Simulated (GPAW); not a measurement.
**Core-hole calculation of the Ni K edge in BaNi2P4 (Immm)**

What does one-electron theory with a core hole give for the Ni K edge of BaNi2P4 (Immm)?

Calculated with GPAW 26.7.0; X-ray absorption from dipole matrix elements to empty bands, plane-wave PAW LDA.

**1. Set-up**

It takes space group Immm (No. 71, orthorhombic). Conventional cell: a = 5.836 Å, b = 6.394 Å, c = 6.610 Å, α = 90.00°, β = 90.00°, γ = 90.00°. Nearest to Ba lie 16 P at 3.32 to 3.67 Å and 8 Ni at 3.47 to 3.66 Å. Nearest to Ni lie 4 P at 2.19 to 2.24 Å and 2 Ni at 2.69 to 3.15 Å and 4 Ba at 3.47 to 3.66 Å. Nearest to P lie 2 Ni at 2.19 Å and 4 P at 2.25 to 3.45 Å and 4 Ba at 3.32 to 3.63 Å. P has 2 Ni at 2.24 Å and 4 P at 2.25 to 3.21 Å and 4 Ba at 3.33 to 3.67 Å nearest. Farther neighbours are not listed.

**2. Ground state of the crystal**

A plain self-consistent run shows whether there is a gap and which moments survive; both decide the set-up of the core-hole run.

Contents of scf.py:

```python
import numpy as np
from ase import Atoms
from ase.parallel import parprint, paropen
from gpaw import GPAW, PW, FermiDirac, Mixer, MixerDif, setup_paths
from gpaw.test import gen
setup_paths.insert(0, '.')
gen('Ni', name='nch1s', xcname='LDA', corehole=(1, 0, 0), write_xml=True)
from gpaw.mpi import world
world.barrier()

atoms = Atoms('BaNi2P4',
    cell=[[-2.91785295, 3.1968683, 3.30495506],
     [2.91785295, -3.1968683, 3.30495506],
     [2.91785295, 3.1968683, -3.30495506]],
    scaled_positions=[[0, 0, 0],
     [0.5, 0.76981716, 0.26981716],
     [0.5, 0.23018284, 0.73018284],
     [0.76133883, 0.26133883, 0.5],
     [0.23866117, 0.73866117, 0.5],
     [0.25079022, 0.5, 0.75079022],
     [0.74920978, 0.5, 0.24920978]],
    magmoms=[0.0, 2.0, 2.0, 0.0, 0.0, 0.0, 0.0],
    pbc=True)
atoms.calc = calc = GPAW(legacy_gpaw=True, mode=PW(430, force_complex_dtype=True), xc='LDA', setups={1: 'nch1s'},
    kpts={'size': (3, 3, 3), 'gamma': True}, occupations=FermiDirac(0.05),
    charge=0, mixer=MixerDif(0.05, 8, 50), maxiter=150,
    convergence={'density': 0.0001, 'eigenstates': 1e-6}, txt='scf.txt')
energy = atoms.get_potential_energy() + calc.get_reference_energy()
ef = calc.get_fermi_level()
out = dict(energy=energy, fermi=ef, forces=atoms.get_forces().tolist(), magmoms=atoms.get_magnetic_moments().tolist())
parprint(f'all-electron energy {energy:.4f} eV, Fermi level {ef:.4f} eV')
ev = np.array([[calc.get_eigenvalues(k, s) for k in range(len(calc.get_ibz_k_points()))] for s in range(calc.get_number_of_spins())])
out['homo'], out['lumo'], out['counts'] = ev[ev < ef].max(), ev[ev > ef].min(), sorted(set((ev < ef).sum((0, 2)).tolist()))
out['filled'] = (ev[:, 0] < ef).sum(1).tolist()
import json
with paropen('out.json', 'w') as f:
    json.dump(out, f)
```

Started as:

```
$ OMP_NUM_THREADS=1 mpirun -n 2 gpaw python scf.py
```

Numbers of over 12 decimals in the logs are rounded to 6 here.

The program printed:

```text
Input parameters:
  convergence: {density: 0.0001,
                eigenstates: 1e-06}
  kpts: {gamma: True,
         size: (3, 3, 3)}
  maxiter: 150
  mixer: {backend: pulay,
          beta: 0.05,
          method: difference,
          nmaxold: 8,
          weight: 50}
  mode: {ecut: 430.0,
         force_complex_dtype: True,
         name: pw}
  occupations: {fixmagmom: False,
                name: fermi-dirac,
                width: 0.05}
  setups: {1: nch1s}

Initialize ...

[... PAW data sets ...]

Reference energy: -340799.388522  # eV

Spin-polarized calculation.
Initial magnetic moment: 4.000000

[... convergence settings ...]
Symmetries present (total): 4
  [... symmetry matrices ...]

27 k-points: 3 x 3 x 3 Monkhorst-Pack grid
8 k-points in the irreducible part of the Brillouin zone
       k-points in crystal coordinates                weights
   0:     0.00000000    0.00000000    0.00000000          1/27
   1:     0.33333333   -0.33333333   -0.33333333          2/27
   2:     0.33333333   -0.33333333    0.00000000          4/27
   3:     0.33333333   -0.33333333    0.33333333          2/27
   4:     0.33333333    0.00000000   -0.33333333          4/27
   5:     0.33333333    0.00000000    0.00000000          4/27
   6:     0.33333333    0.33333333   -0.33333333          2/27
   7:     0.33333333    0.33333333    0.33333333          8/27

Wave functions: Plane wave expansion
  Cutoff energy: 430.000 eV
  Number of coefficients (min, max): 2486, 2506
  Pulay-stress correction: 0.000000 eV/Ang^3 (de/decut=0.000000)
  Using FFTW library
  Wavefunction extrapolation:
    Improved wavefunction reuse through dual PAW basis

Occupation numbers: Fermi-Dirac:
  width: 0.0500  # eV

Eigensolver
   Davidson(niter=2)

Densities:
  Coarse grid: 27*27*27 grid
  Fine grid: 54*54*54 grid
  Total Charge: 0.000000

Density mixing:
  Method: difference
  Backend: pulay
  Linear mixing parameter: 0.05
  old densities: 8
  Width of damping distribution: 1.1
  Damping of long wavelength oscillations: 50

[... Hamiltonian set-up ...]
Number of atoms: 7
Number of atomic orbitals: 45
Number of bands in calculation: 44
Number of valence electrons: 62
Bands to converge: occupied

... initialized

Initializing position-dependent things.

Density initialized from atomic densities
Creating initial wave functions:
  44 bands from LCAO basis set

        P
           Ni
         P
              P
            Ni
       Ba      P

Atomic positions and initial magnetic moments

Positions:
   0 Ba     0.000000    0.000000    0.000000    ( 0.0000,  0.0000,  0.0000)
   1 Ni     1.574574   -0.000000    3.304955    ( 0.0000,  0.0000,  2.0000)
   2 Ni     1.343279    3.196868   -0.000000    ( 0.0000,  0.0000,  2.0000)
   3 P      0.000000    3.196868    1.727426    ( 0.0000,  0.0000,  0.0000)
   4 P      2.917853    0.000000    1.577529    ( 0.0000,  0.0000,  0.0000)
   5 P      2.917853    1.603487    0.000000    ( 0.0000,  0.0000,  0.0000)
   6 P     -0.000000    1.593382    3.304955    ( 0.0000,  0.0000,  0.0000)

Unit cell:
           periodic     x           y           z      points  spacing
  1. axis:    yes   -2.917853    3.196868    3.304955    27     0.1702
  2. axis:    yes    2.917853   -3.196868    3.304955    27     0.1620
  3. axis:    yes    2.917853    3.196868   -3.304955    27     0.1596

  Lengths:   5.445784   5.445784   5.445784
  Angles:  115.203586 108.106164 105.271034

Effective grid spacing dv^(1/3) = 0.1843

iter:   1   -48.809760                   +4.0085
iter:   2   -49.114310   -0.43  -1.24    +1.5502
iter:   3   -48.734226   -0.88  -1.29    +0.1332
iter:   4   -48.792821   -1.65  -1.41    +0.1272
iter:   5   -48.405186   -1.87  -1.46    +0.0534
iter:   6   -48.386455   -2.56  -1.90    +0.0167
iter:   7   -48.460650   -2.23  -1.96    +0.0083
iter:   8   -48.393373   -2.37  -2.09    -0.0008
iter:   9   -48.386903   -3.19  -2.32    +0.0010
iter:  10   -48.377805c  -3.77  -2.45    +0.0013
iter:  11   -48.378391c  -4.28  -3.07    +0.0007
iter:  12   -48.377598c  -4.51  -3.02    +0.0001
iter:  13   -48.377622c  -6.05c -3.67    +0.0000
iter:  14   -48.377525c  -5.75  -3.58    +0.0000
iter:  15   -48.377531c  -7.54c -4.39c   +0.0000

Converged after 15 iterations.

Dipole moment: (0.000000, -0.000000, 0.000000) |e|*Ang

Total magnetic moment: (0.000000, 0.000000, 0.000000)
Local magnetic moments:
   0 Ba ( 0.000000,  0.000000, -0.000000)
   1 Ni ( 0.000000,  0.000000,  0.000001)
   2 Ni ( 0.000000,  0.000000,  0.000001)
   3 P  ( 0.000000,  0.000000, -0.000000)
   4 P  ( 0.000000,  0.000000, -0.000000)
   5 P  ( 0.000000,  0.000000, -0.000000)
   6 P  ( 0.000000,  0.000000, -0.000000)

Energy contributions relative to reference atoms: (reference = -340799.388522)

Kinetic:        +33.971689
Potential:      -24.673899
External:        +0.000000
XC:             -57.627469
Entropy (-ST):   -0.020324
Local:           -0.037688
SIC:             +0.000000
--------------------------
Free energy:    -48.387693
Extrapolated:   -48.377531

Spin contamination: 0.000004 electrons
Showing only first 2 kpts
                      Up                     Down
 Kpt  Band  Eigenvalues  Occupancy  Eigenvalues  Occupancy
  0    29      6.76422    1.00000      6.76422    1.00000
  0    30      7.17802    1.00000      7.17802    1.00000
  0    31      7.54091    1.00000      7.54091    1.00000
  0    32      9.85733    0.00000      9.85733    0.00000

  1    29      8.46449    0.01659      8.46449    0.01659
  1    30      8.76396    0.00004      8.76396    0.00004
  1    31      9.57559    0.00000      9.57559    0.00000
  1    32      9.87928    0.00000      9.87928    0.00000

Fermi level: 8.26037

No gap
No difference between direct/indirect transitions

Forces in eV/Ang:
  0 Ba   -0.00000    0.00000    0.00000
  1 Ni   -0.06373    0.00000    0.00000
  2 Ni    0.06373    0.00000    0.00000
  3 P     0.00000    0.00000   -0.38219
  4 P     0.00000    0.00000    0.38219
  5 P    -0.00000    0.40426    0.00000
  6 P    -0.00000   -0.40426    0.00000
Scalar-relativistic atomic LDA calculation for Ni (Nickel, Z=28)
Core hole in 1s state (1s occupation: 2.0)
600 radial gridpoints.
|------------------------------------------------|
|------------------------------------------------|
[... the atom generator's iteration count ...]

Energy contributions:
-------------------------
Kinetic:    +1537.751258
XC:           -60.699976
Potential:  -2994.820198
-------------------------
Total:      -1517.768916

state      eigenvalue         ekin         rmax
-----------------------------------------------
1s^2.0 :  -301.035028   388.934024        0.035
2s^2.0 :   -35.997604    72.392377        0.205
2p^6.0 :   -31.023259    70.728959        0.165
3s^2.0 :    -4.059448    15.962886        0.640
3p^6.0 :    -2.618967    14.035345        0.646
3d^8.0 :    -0.335915     8.991402        0.627
4s^2.0 :    -0.215280     1.327822        2.220
4p^0.0 :    -0.049170     0.563687        3.144
-----------------------------------------------
(units: Bohr and Hartree)

Generating PAW setup
Kinetic energy of the core from tauc = 1391.507298
Cutoffs:
rc(s)=2.200
rc(p)=2.280
rc(d)=2.150
rc(vbar)=2.220
rc(comp)=2.180
rc(nct)=2.280

Kinetic energy of the core states: 1378.952329
Charge: 0.0
Core electrons: 12.0
Valence electrons: 16.0
Pseudo-core charge: 0.043714
Shape function alpha=2.104
Pseudo-electron charge 4.284307
state    eigenvalue         norm
--------------------------------
4s(2) :    -0.215280     1.060160
*s    :     0.784720
3p(6) :    -2.618967     0.052480
4p(0) :    -0.049170     1.003908
3d(8) :    -0.335915     0.225674
*d    :     0.664085
--------------------------------

Diagonalizing with gridspacing h=0.050

state   all-electron     PAW
-------------------------------
4s:      -0.215280    -0.215531
3p:      -2.618967    -2.619713
3d:      -0.335915    -0.336667
*f:                    0.071842
-------------------------------
all-electron energy -340847.7661 eV, Fermi level 8.2604 eV
```

It took 24 s on 2 MPI ranks of Arm Neoverse V2, shared host; peak memory 0.3 GiB.

The mesh shows no gap, so the system is treated as a metal and the core electron is put at the Fermi level (neutral cell).

**3. Cell without a hole, the energy reference**

The photon energy needs a difference of total energies, so the cell and mesh of the coming hole run are first run without a hole.

scf.py: that of step 2 with these lines changed.

```diff
@@ -24,3 +24,3 @@
 atoms.calc = calc = GPAW(legacy_gpaw=True, mode=PW(430, force_complex_dtype=True), xc='LDA', setups={1: 'nch1s'},
-    kpts={'size': (3, 3, 3), 'gamma': True}, occupations=FermiDirac(0.05),
+    kpts={'size': (4, 4, 4), 'gamma': True}, occupations=FermiDirac(0.1),
     charge=0, mixer=MixerDif(0.05, 8, 50), maxiter=150,
```

The program printed:

```text
Input parameters:
  convergence: {density: 0.0001,
                eigenstates: 1e-06}
  kpts: {gamma: True,
         size: (4, 4, 4)}
  maxiter: 150
  mixer: {backend: pulay,
          beta: 0.05,
          method: difference,
          nmaxold: 8,
          weight: 50}
  mode: {ecut: 430.0,
         force_complex_dtype: True,
         name: pw}
  occupations: {fixmagmom: False,
                name: fermi-dirac,
[...]
*s    :     0.784720
3p(6) :    -2.618967     0.052480
4p(0) :    -0.049170     1.003908
3d(8) :    -0.335915     0.225674
*d    :     0.664085
--------------------------------

Diagonalizing with gridspacing h=0.050

state   all-electron     PAW
-------------------------------
4s:      -0.215280    -0.215531
3p:      -2.618967    -2.619713
3d:      -0.335915    -0.336667
*f:                    0.071842
-------------------------------
all-electron energy -340847.7520 eV, Fermi level 8.2859 eV
[key lines of the parts left out:]
Converged after 15 iterations.
Dipole moment: (0.000000, -0.000000, 0.000000) |e|*Ang
Free energy:    -48.392231
Fermi level: 8.28591
```

Wall time 48 s (2 MPI ranks); peak memory 0.33 GiB; 95 s of CPU time.

Reference energy: -340847.752 eV with the cores included.

(Continued in part 2 of 2.)

[Banner, clock and machine lines of the logs are left out without a mark of their own.]

[Logs are printed without paths, hosts, clocks, repeated set-up lines and the standing remarks that a program may print on its own settings, such as how far it seeks lower states.]

[Hosts, paths, dates, database ids (printed as entryN), source tags and the programs' standing remarks are cut or masked in the printed files.]

[Lists of maxima count a maximum above −3 eV only where it reaches 4 % of the highest in the window and stands out from its surroundings by 2 % of it (1.5 % where it reaches 55 %); shoulders and weaker maxima are passed over, and of the rest the first, up to two pre-edge ones and the few strongest are named.]
